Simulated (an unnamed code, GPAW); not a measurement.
**A 6-layer slab of Ir(111): converging a work function**

Aim: the settings at which the work function of a 6-layer slab of Ir(111) stops moving.

Program: GPAW 26.7.0 and the unnamed code. Level of theory: unnamed-code plane waves; slab in vacuum with a dipole correction, relaxation, in the first sound run; inputs show where later runs differ. Results are calculated unless marked as measured.

## 1. Starting point

The cell holds 6 atoms: 6 Ir. Cell: a = 2.715 Å, b = 2.715 Å, c = 25.085 Å, α = 90.0°, β = 90.0°, γ = 60.0°. Vacuum lies along c.

Coordinates:

```cif
data_structure
_symmetry_space_group_name_H-M 'P 1'
_symmetry_Int_Tables_number 1
_cell_length_a 2.7153
_cell_length_b 2.7153
_cell_length_c 25.0851
_cell_angle_alpha 90.000
_cell_angle_beta 90.000
_cell_angle_gamma 60.000
_cell_volume 160.17
loop_
_atom_site_label
_atom_site_type_symbol
_atom_site_fract_x
_atom_site_fract_y
_atom_site_fract_z
_atom_site_occupancy
Ir1 Ir 0.33333 0.33333 0.27905 1
Ir2 Ir 0.66667 0.66667 0.36743 1
Ir3 Ir 0.00000 0.00000 0.45581 1
Ir4 Ir 0.33333 0.33333 0.54419 1
Ir5 Ir 0.66667 0.66667 0.63257 1
Ir6 Ir 0.00000 0.00000 0.72095 1
```

## 2. Relaxation

Forces are removed first; all later runs use this geometry. The lowest 3 atoms are held at bulk positions and keep their forces.

input.yaml reads:

```yaml
crystal:
  lattice:
    - [2.7152900398, 0.0, 0.0]
    - [1.3576450199, 2.3515101531, 0.0]
    - [0.0, 0.0, 25.0851251684]
  atoms:
    - { symbol: Ir, position: [0.3333333333, 0.3333333333, 0.2790498334] }
    - { symbol: Ir, position: [0.6666666667, 0.6666666667, 0.3674299001] }
    - { symbol: Ir, position: [0.0, 0.0, 0.4558099667] }
    - { symbol: Ir, position: [0.3333333333, 0.3333333333, 0.5441900333] }
    - { symbol: Ir, position: [0.6666666667, 0.6666666667, 0.6325700999] }
    - { symbol: Ir, position: [0.0, 0.0, 0.7209501666] }
kpoints:
  mp_grid: { grid: [13, 13, 1] }
hamiltonian:
  xc: pbe
scf:
  occupations: { method: fermi_dirac, width: 0.1 }
efield:
  axis: 3
  dipole_correction: true
  ramp_width: 0.05
relax:
  f_tol: 0.02
  max_steps: 60
  constraints: [{ sites: [0, 1, 2] }]
output:
  write_potential: true
  write_density: true
  volumetric_format: npy
```

Launch:

```console
$ dft run input.yaml --threads 2 --pin off --max-ram 4096MiB --backend cpu --events-out ev --progress --plain --runs-dir out
```

Numbers of over 12 decimals in the logs are rounded to 6 here.

The program printed:

```text
Engine: dft, x86_64-unknown-linux-gnu
Pseudopotentials: kind: paw
Pseudopotential: Ir, paw, valence charge 17, recommended cutoff 420 eV (normal), Ir.paw
Functional definition: PBE
  parameter kappa = 0.804
  parameter beta = 0.066725
  exchange = pbe_x(kappa = kappa, mu = beta*pi^2/3)
  correlation = pbe_c(beta = beta)
Crystal: 6 atoms, lattice volume = 160.169 Å³
Basis set: ecut = 420 eV, 3149 PW (Γ), exchange–correlation on 40×40×360 points (8 copies of the dense FFT grid, shifted against one another)
Bands: 62, of which v1, the nominal top of the filled ones, is band 51 counted from 1 (50 counted from 0)
Symmetry: 6 space group operations
k-points: 21 of 169 (time reversal used)
Non-local potential: Ir, projectors of the file, l = 0: 3, l = 1: 2, l = 2: 2, l = 3: 1
PAW form: soft (Blöchl's): semilocal exchange-correlation on the pseudo side does not see the compensation charge
PAW one-centre angular grid: Ir, 590 points (default); XC on 64 Gauss nodes
Initial density: superposition of atomic densities (neutral atoms: chi_scale 0, normalization atom), corrected by the library's trained network
Initial wavefunctions: pseudopotential atomic-orbital guess
Functional: x = pbe(κ = 0.804, μ = 0.219515), c = pbe(β = 0.066725)
SCF iter   1: F=—  HF=-71610.177195 eV  |F-HF|=—  |Δ(HF+E_count)|=         —  Δρ=1.34e-2  dr2=5.04e0  ethr=1.77e-3  p=0.000 e·Å  D=2.79e-13 V/Å  ΔV_dip=-0.00 eV  dr2_dipole=7.16e-7  V_vac-E_F(+/−)=5.15/5.14 eV  ⟨swp⟩=7.7  Hψ=5607  notcnv=0  defer=9
efield: sawtooth ramp at fractional position 0.9750 (placed from the atoms, in the widest stretch of the axis that holds none; the zero of the levels goes with the place), width 0.0500; the density the first Hamiltonian is built on has a dipole p = 0.000 e·Å; the dipole correction subtracts the counter field D = 2.79e-13 V/Å, which shifts the + side's vacuum level by -0.00 eV against the − side's; the planar-averaged density in the ramp window peaks in size at 9.1e-5 e/Å³
preconditioner: auto → LDOS  [metal: Δε(μ)=0.011 eV  Ē_g=6.741 eV  σ=0.100 eV  W_gap=0.03  n_scr=20 (ndim 8)  ℏωp=21.6 eV  f_vac=0.423  D(μ)=6.59/eV (n_scr^D=50)  β→1.0]
SCF iter   2: F=—  HF=-71610.119739 eV  |F-HF|=—  |Δ(HF+E_count)|=   5.75e-2  Δρ=4.95e-3  dr2=2.61e-1  ethr=1.77e-3  p=-0.000 e·Å  D=-3.74e-5 V/Å  ΔV_dip=0.00 eV  dr2_dipole=2.19e-6  V_vac-E_F(+/−)=5.44/5.43 eV  ⟨swp⟩=1.9  Hψ=1539  notcnv=0  defer=13
SCF iter   3: F=—  HF=-71610.113415 eV  |F-HF|=—  |Δ(HF+E_count)|=   6.32e-3  Δρ=1.67e-3  dr2=1.57e-2  ethr=2.56e-4  p=-0.000 e·Å  D=-3.60e-7 V/Å  ΔV_dip=0.00 eV  dr2_dipole=6.84e-8  V_vac-E_F(+/−)=5.49/5.49 eV  ⟨swp⟩=2.0  Hψ=1365  notcnv=0  defer=18
SCF iter   4: F=—  HF=-71610.111781 eV  |F-HF|=—  |Δ(HF+E_count)|=   1.63e-3  Δρ=3.45e-4  dr2=1.19e-3  ethr=1.54e-5  p=-0.000 e·Å  D=-4.54e-6 V/Å  ΔV_dip=0.00 eV  dr2_dipole=2.73e-7  V_vac-E_F(+/−)=5.48/5.48 eV  ⟨swp⟩=2.0  Hψ=1911  notcnv=0  defer=18
SCF iter   5: F=—  HF=-71610.111767 eV  |F-HF|=—  |Δ(HF+E_count)|=   1.43e-5  Δρ=9.53e-5  dr2=2.86e-5  ethr=1.17e-6  p=0.000 e·Å  D=2.05e-6 V/Å  ΔV_dip=-0.00 eV  dr2_dipole=1.77e-9  V_vac-E_F(+/−)=5.49/5.49 eV  ⟨swp⟩=1.9  Hψ=1598  notcnv=0  defer=16
SCF iter   6: F=-71610.111768 eV  HF=-71610.111772 eV  |F-HF|=4.28e-6  |Δ(HF+E_count)|=   5.85e-6  Δρ=3.94e-5  dr2=5.69e-6  ethr=9.80e-9  p=-0.000 e·Å  D=-8.50e-7 V/Å  ΔV_dip=0.00 eV  dr2_dipole=3.84e-11  V_vac-E_F(+/−)=5.49/5.49 eV  ⟨swp⟩=14.3  Hψ=13587  notcnv=0
SCF 1 converged in 6 iterations: F = -71610.111768 eV  dr2 = 5.69e-6
  Residual-converged pass: ⟨swp⟩=1.0  Hψ=1387  notcnv=0  max |occ|·‖R‖ = 7.0e-9 eV (tolerance 1.0e-8 eV)  dr2=5.69e-6  dr2_onsite=8.13e-8  max |Δocc| = 9.3e-11
  greatest PAW one-centre occupation: 1.000 electrons in one spin orbital (limit 2), on the Ir atom at site 3 (counted from 0), in its partial waves of l = 0
relax step   1: F+E_penalty+E_count = -71610.11176814 eV  Δ(F+E_penalty+E_count) = +0.000e0 eV  max|allowed force component| = 3.469e-1 eV/Å  Δτ_max = 0.0000 Å  (6 SCF iters, dr2 threshold 1.00e-5 eV, accepted)
Initial density: handed on by an earlier stage of this run
Initial wavefunctions: those handed on with the density
iter 1 solved again at ethr=1.53e-4 eV; its pass at ethr=3.10e-3 eV (dr2=1.57e-1 eV) is discarded
SCF iter   1: F=—  HF=-71610.109776 eV  |F-HF|=—  |Δ(HF+E_count)|=         —  Δρ=8.58e-3  dr2=1.64e-1  ethr=1.53e-4  p=-0.000 e·Å  D=-5.66e-7 V/Å  ΔV_dip=0.00 eV  dr2_dipole=9.52e-2  V_vac-E_F(+/−)=5.50/5.50 eV  ⟨swp⟩=2.0  Hψ=5144  notcnv=0  defer=11
efield: sawtooth ramp at fractional position 0.9750 (handed on by an earlier solve), width 0.0500; the density the first Hamiltonian is built on has a dipole p = -0.000 e·Å; the dipole correction subtracts the counter field D = -5.66e-7 V/Å, which shifts the + side's vacuum level by +0.00 eV against the − side's; the planar-averaged density in the ramp window peaks in size at 4.3e-6 e/Å³
preconditioner: auto → LDOS  [metal: Δε(μ)=0.025 eV  Ē_g=6.695 eV  σ=0.100 eV  W_gap=0.06  n_scr=20 (ndim 8)  ℏωp=21.6 eV  f_vac=0.418  D(μ)=6.96/eV (n_scr^D=64)  β→1.0]
SCF iter   2: F=—  HF=-71610.108571 eV  |F-HF|=—  |Δ(HF+E_count)|=   1.21e-3  Δρ=1.96e-3  dr2=2.08e-2  ethr=1.53e-4  p=-0.001 e·Å  D=-5.91e-4 V/Å  ΔV_dip=0.01 eV  dr2_dipole=3.58e-3  V_vac-E_F(+/−)=5.49/5.48 eV  ⟨swp⟩=2.4  Hψ=2015  notcnv=0  defer=11
SCF iter   3: F=—  HF=-71610.110966 eV  |F-HF|=—  |Δ(HF+E_count)|=   2.40e-3  Δρ=2.17e-3  dr2=2.51e-2  ethr=2.04e-5  p=-0.000 e·Å  D=-4.37e-4 V/Å  ΔV_dip=0.01 eV  dr2_dipole=2.35e-3  V_vac-E_F(+/−)=5.49/5.48 eV  ⟨swp⟩=3.0  Hψ=2797  notcnv=0  defer=11
SCF iter   4: F=—  HF=-71610.105407 eV  |F-HF|=—  |Δ(HF+E_count)|=   5.56e-3  Δρ=6.01e-4  dr2=1.72e-3  ethr=2.04e-5  p=-0.000 e·Å  D=-3.21e-4 V/Å  ΔV_dip=0.01 eV  dr2_dipole=5.40e-4  V_vac-E_F(+/−)=5.49/5.48 eV  ⟨swp⟩=2.2  Hψ=1962  notcnv=0  defer=11
SCF iter   5: F=—  HF=-71610.105099 eV  |F-HF|=—  |Δ(HF+E_count)|=   3.09e-4  Δρ=1.44e-4  dr2=9.52e-5  ethr=1.68e-6  p=-0.000 e·Å  D=-1.94e-4 V/Å  ΔV_dip=0.00 eV  dr2_dipole=1.39e-5  V_vac-E_F(+/−)=5.49/5.48 eV  ⟨swp⟩=2.0  Hψ=1927  notcnv=0  defer=13
SCF iter   6: F=—  HF=-71610.105086 eV  |F-HF|=—  |Δ(HF+E_count)|=   1.30e-5  Δρ=4.91e-5  dr2=1.17e-5  ethr=9.33e-8  p=-0.000 e·Å  D=-7.50e-5 V/Å  ΔV_dip=0.00 eV  dr2_dipole=3.60e-7  V_vac-E_F(+/−)=5.48/5.48 eV  ⟨swp⟩=2.3  Hψ=2362  notcnv=0  defer=13
SCF iter   7: F=-71610.105084 eV  HF=-71610.105084 eV  |F-HF|=3.64e-9  |Δ(HF+E_count)|=   1.38e-6  Δρ=1.04e-5  dr2=1.80e-7  ethr=7.37e-9  p=-0.000 e·Å  D=-5.42e-5 V/Å  ΔV_dip=0.00 eV  dr2_dipole=6.95e-9  V_vac-E_F(+/−)=5.48/5.48 eV  ⟨swp⟩=13.5  Hψ=12135  notcnv=0
SCF 2 converged in 7 iterations: F = -71610.105084 eV  dr2 = 1.80e-7
  greatest PAW one-centre occupation: 1.000 electrons in one spin orbital (limit 2), on the Ir atom at site 1 (counted from 0), in its partial waves of l = 0
relax step   2: F+E_penalty+E_count = -71610.10508413 eV  Δ(F+E_penalty+E_count) = +6.684e-3 eV  max|allowed force component| = 4.383e-1 eV/Å  Δτ_max = 0.1405 Å  (7 SCF iters, dr2 threshold 7.52e-6 eV, rejected (line search))
SCF iter   1: F=—  HF=-71610.126573 eV  |F-HF|=—  |Δ(HF+E_count)|=         —  Δρ=5.31e-3  dr2=9.73e-2  ethr=5.89e-4  p=-0.000 e·Å  D=-5.44e-5 V/Å  ΔV_dip=0.00 eV  dr2_dipole=6.79e-2  V_vac-E_F(+/−)=5.48/5.48 eV  ⟨swp⟩=5.0  Hψ=3206  notcnv=0  defer=17
efield: sawtooth ramp at fractional position 0.9750 (handed on by an earlier solve), width 0.0500; the density the first Hamiltonian is built on has a dipole p = -0.000 e·Å; the dipole correction subtracts the counter field D = -5.44e-5 V/Å, which shifts the + side's vacuum level by +0.00 eV against the − side's; the planar-averaged density in the ramp window peaks in size at 4.8e-6 e/Å³
preconditioner: auto → LDOS  [metal: Δε(μ)=0.056 eV  Ē_g=6.735 eV  σ=0.100 eV  W_gap=0.14  n_scr=20 (ndim 8)  ℏωp=21.6 eV  f_vac=0.421  D(μ)=7.08/eV (n_scr^D=64)  β→1.0]
SCF iter   2: F=—  HF=-71610.125305 eV  |F-HF|=—  |Δ(HF+E_count)|=   1.27e-3  Δρ=1.07e-3  dr2=8.16e-3  ethr=9.54e-5  p=0.001 e·Å  D=8.47e-4 V/Å  ΔV_dip=-0.02 eV  dr2_dipole=2.35e-3  V_vac-E_F(+/−)=5.47/5.49 eV  ⟨swp⟩=1.9  Hψ=1875  notcnv=0  defer=17
SCF iter   3: F=—  HF=-71610.125939 eV  |F-HF|=—  |Δ(HF+E_count)|=   6.34e-4  Δρ=1.15e-3  dr2=7.31e-3  ethr=8.00e-6  p=0.000 e·Å  D=4.18e-4 V/Å  ΔV_dip=-0.01 eV  dr2_dipole=6.59e-4  V_vac-E_F(+/−)=5.48/5.49 eV  ⟨swp⟩=3.1  Hψ=2695  notcnv=0  defer=17
SCF iter   4: F=—  HF=-71610.124381 eV  |F-HF|=—  |Δ(HF+E_count)|=   1.56e-3  Δρ=3.93e-4  dr2=8.86e-4  ethr=7.17e-6  p=0.000 e·Å  D=3.28e-4 V/Å  ΔV_dip=-0.01 eV  dr2_dipole=3.12e-4  V_vac-E_F(+/−)=5.48/5.49 eV  ⟨swp⟩=2.1  Hψ=1849  notcnv=0  defer=17
SCF iter   5: F=—  HF=-71610.124253 eV  |F-HF|=—  |Δ(HF+E_count)|=   1.28e-4  Δρ=8.72e-5  dr2=4.61e-5  ethr=8.69e-7  p=0.000 e·Å  D=2.22e-4 V/Å  ΔV_dip=-0.01 eV  dr2_dipole=1.66e-5  V_vac-E_F(+/−)=5.48/5.49 eV  ⟨swp⟩=2.0  Hψ=1844  notcnv=0  defer=17
SCF iter   6: F=—  HF=-71610.124218 eV  |F-HF|=—  |Δ(HF+E_count)|=   3.45e-5  Δρ=2.66e-5  dr2=3.79e-6  ethr=4.52e-8  p=0.000 e·Å  D=1.35e-4 V/Å  ΔV_dip=-0.00 eV  dr2_dipole=5.67e-7  V_vac-E_F(+/−)=5.48/5.49 eV  ⟨swp⟩=2.3  Hψ=2144  notcnv=0  defer=17
SCF iter   7: F=—  HF=-71610.124218 eV  |F-HF|=—  |Δ(HF+E_count)|=   9.58e-8  Δρ=7.37e-6  dr2=1.01e-7  ethr=3.72e-9  p=0.000 e·Å  D=1.04e-4 V/Å  ΔV_dip=-0.00 eV  dr2_dipole=5.81e-9  V_vac-E_F(+/−)=5.49/5.49 eV  ⟨swp⟩=2.3  Hψ=2164  notcnv=0  defer=17
SCF iter   8: F=-71610.124218 eV  HF=-71610.124218 eV  |F-HF|=6.68e-9  |Δ(HF+E_count)|=   2.82e-8  Δρ=2.11e-6  dr2=1.33e-8  ethr=9.80e-11  p=0.000 e·Å  D=8.54e-5 V/Å  ΔV_dip=-0.00 eV  dr2_dipole=1.91e-10  V_vac-E_F(+/−)=5.49/5.49 eV  ⟨swp⟩=11.9  Hψ=10565  notcnv=0
SCF 3 converged in 8 iterations: F = -71610.124218 eV  dr2 = 1.33e-8
  greatest PAW one-centre occupation: 1.000 electrons in one spin orbital (limit 2), on the Ir atom at site 2 (counted from 0), in its partial waves of l = 0
relax step   3: F+E_penalty+E_count = -71610.12421820 eV  Δ(F+E_penalty+E_count) = -1.245e-2 eV  max|allowed force component| = 1.326e-2 eV/Å  Δτ_max = 0.0562 Å  (8 SCF iters, accepted)
NSCF: frozen V_eff on 21 k-points
the band table was solved once a step of the walk had ended and its energy, with any forces and stress, was formed, with the checks that follow a solve (6658 applications of the Hamiltonian). They found nothing against the state; the energy, forces and stress were not computed again (output.eigenvalues in the input reference)
WARN: The output density's exchange-correlation potential varies sharply where the density is thin. Do not read a vacuum level from v_tot or v_xc, or from such a field of the output density. On a cell that repeats whose density bears no net charge and no dipole along the vacuum's axis use v_es (v_loc + v_h of the components); under efield.dipole_correction with no amplitude use v_es + v_field, which holds any externa [...]
SCF converged after 8 iterations
Free energy (F): -71610.124218 eV
Harris-Foulkes:  -71610.124218 eV  (|F-HF|=6.68e-9)
Internal energy: -71609.893876 eV  (E = F + TS)
E sigma→0 (E₀):  -71610.009047 eV
Entropy (-TS):   -0.230342 eV (-38.390 meV/atom)
Fermi energy:    11.074963 eV
Dipole field:    D = 0.000106 V/Å  (p = 0.000094 e·Å, saw-weighted, corrected)
Work function:   Φ+ = 5.4863 eV   Φ− = 5.4890 eV
Levels:          The Fermi level and band energies are counted from a zero that moves with the ramp; work functions are not
--- Per-component energies (eV) ---
  E_band       = -1972.612114
  E_kinetic    = 3732.569429
  E_local      = -143654.279753  (includes V_loc(G=0)·N_el)
  E_nonlocal   = 436.881642
  E_hartree    = 70349.879963
  E_xc         = -1604.717349
  E_vxc        = -1796.304088  (∫ρ·V_xc dr)
  E_paw        = -55340.399414  (= ΣΔE_a)
  E_vpaw       = -1391.247330  (= ΣTr[D̂ρ^β])
  E_aug_tail   = 0.000331  (compensation charges beyond the density's cutoff)
  E_efield     = 0.000000  (sawtooth field / dipole correction)
  E_vefield    = -0.000243  (∫n·V_field dr)
  E_ewald      = 54470.171276
  E_smearing   = -0.230342  (= −TS)
  E_closure    = 0.000000  (closes the sum)
  Σ components = -71610.124218   (vs F -71610.124218, Δ=0.00e0)
--- Forces (eV/Å), atoms counted from 1 ---
  atom   1  Ir     0.00000000    -0.00000000     0.15232260
  atom   2  Ir    -0.00000000    -0.00000000    -0.28278969
  atom   3  Ir     0.00000000     0.00000000     0.10497810
  atom   4  Ir    -0.00000000    -0.00000000     0.01325792
  atom   5  Ir     0.00000000     0.00000000     0.00558740
  atom   6  Ir    -0.00000000     0.00000000     0.00660168
  max |Σ_I F_I| component: 4.20e-5 eV/Å
--- Band table (eV; the first three rows and the last of 21) ---
  k-point 0: bands = [... 47 lower, 9.8587, 9.8587, 9.8983, 9.8983, 10.2402, 10.2402, 10.7069, 10.8567, ... 7 higher]
  k-point 1: bands = [... 47 lower, 9.5262, 9.5782, 9.8578, 9.9520, 10.0862, 10.1574, 10.2870, 10.5516, ... 7 higher]
  k-point 2: bands = [... 47 lower, 8.9935, 9.2132, 9.3855, 9.5547, 9.8894, 10.0605, 10.3446, 10.8852, ... 7 higher]
  k-point 20: bands = [... 47 lower, 9.8446, 10.8433, 11.1049, 11.4518, 11.5713, 11.5928, 11.8406, 15.7185, ... 7 higher]
--- Relaxed structure (3 steps of the walk, 2 accepted, 0 SCFs on fresh bases) ---
  F+E_penalty+E_count = -71610.12421820 eV   max|allowed force component| = 1.326e-2 eV/Å
  atoms:
    - { symbol: Ir, position: [0.333333, 0.333333, 0.279050] }
    - { symbol: Ir, position: [0.666667, 0.666667, 0.3674299001] }
    - { symbol: Ir, position: [0.0, 0.0, 0.455810] }
    - { symbol: Ir, position: [0.333333, 0.333333, 0.545811] }
    - { symbol: Ir, position: [0.666667, 0.666667, 0.634810] }
    - { symbol: Ir, position: [1.794947478674836e-18, 0, 0.722466] }
```

The job ended after 34 s (2 threads of Intel Xeon Platinum 8259CL at 2.50GHz (Skylake/Cascade Lake), shared host; peak memory 0.56 GiB; 66 s of CPU time).

The steps of the relaxation:

```csv
step,energy less that of the first step (eV),largest force component (eV/Å)
1,0.0000,0.3469
2,0.0067,0.4383
3,-0.0124,0.0133
```

Relaxation step 2 was tried and not accepted.

The run keeps the 6 symmetry operations that it works with, so distortions that break them were not tested.

The atoms that moved most (Å):

```csv
atom,dx,dy,dz,length
Ir5,0.000,0.000,0.056,0.056
Ir4,0.000,0.000,0.041,0.041
Ir6,0.000,0.000,0.038,0.038
```

The relaxed structure:

```xyz
6
Lattice="2.7153 0.0000 0.0000 1.3576 2.3515 0.0000 0.0000 0.0000 25.0851" Properties=species:S:1:pos:R:3
Ir    1.3576    0.7838    7.0000
Ir    2.7153    1.5677    9.2170
Ir    0.0000    0.0000   11.4341
Ir    1.3576    0.7838   13.6917
Ir    2.7153    1.5677   15.9243
Ir    0.0000    0.0000   18.1231
```

Numbers from this step:

| Quantity | Value |
| --- | --- |
| free energy | -71610.1242 eV |
| smearing term TS | 0.2303 eV |
| symmetry operations | 6 |
| upper work function | 5.486 eV |
| lower work function | 5.489 eV |
| dipole along the normal | 9.40e-5 e·Å |
| dipole field | 1.06e-4 V/Å |
| vacuum level above | 16.56 eV |
| vacuum level below | 16.56 eV |

The electrostatic potential energy of an electron (with the applied field's), less the Fermi level, planar mean oscillates, so the rows of the table below give means over windows of 2.23 Å about each position, cut where the curve ends. Its maxima inside the range that stand out by 2 % of the span (Å: eV): 8.1: -1.77, 10.3: -2.04, 12.5: -1.63, 14.8: -1.91, 17.0: -2.01. Its minima: 7.0: -24.3, 9.2: -24.9, 11.4: -24.9, 13.7: -24.8, 15.9: -24.9, 18.1: -24.4.

Electrostatic potential energy of an electron (with the applied field's), less the Fermi level, planar mean against z; means over each step:

z (Å), electrostatic potential energy of an electron (with the applied field's), less the Fermi level, planar mean (eV) and a bar from the least value:
```
     1.11        5.5 ##############################
     3.34        5.5 ##############################
     5.57       -0.1 #####################
     7.80      -13.3 #
    10.03      -13.6 
    12.26      -13.1 #
    14.49      -13.4 
    16.72      -13.7 
    18.95       -7.6 #########
    21.18        5.4 ##############################
    23.41        5.5 ##############################
```

The valence density, planar mean oscillates, so the rows of the table below give means over windows of 2.23 Å about each position, cut where the curve ends. Its maxima inside the range that stand out by 2 % of the span (Å: e/Å³): 7.0: 2.21, 9.2: 2.22, 11.4: 2.22, 13.7: 2.21, 15.9: 2.22, 18.1: 2.21. Its minima: 8.1: 0.384, 10.3: 0.381, 12.5: 0.359, 14.8: 0.374, 17.0: 0.392.

Table of valence density, planar mean by z; means over each step:

z (Å), valence density, planar mean (e/Å³) and a bar:
```
     1.11       0.00 
     3.34       0.00 
     5.57       0.31 ########
     7.80       1.20 ##############################
    10.03       1.20 ##############################
    12.26       1.17 #############################
    14.49       1.19 #############################
    16.72       1.22 ##############################
    18.95       0.86 #####################
    21.18       0.00 
    23.41       0.00
```

The relaxation lowered the energy of the cell by 0.0125 eV.

(Part 1 of 3 ends here.)

[Logs are printed without paths, hosts, clocks, repeated set-up lines and the standing remarks that a program may print on its own settings, such as how far it seeks lower states.]

[Hosts, paths, dates, database ids (printed as entryN), source tags and the programs' standing remarks are cut or masked in the printed files.]
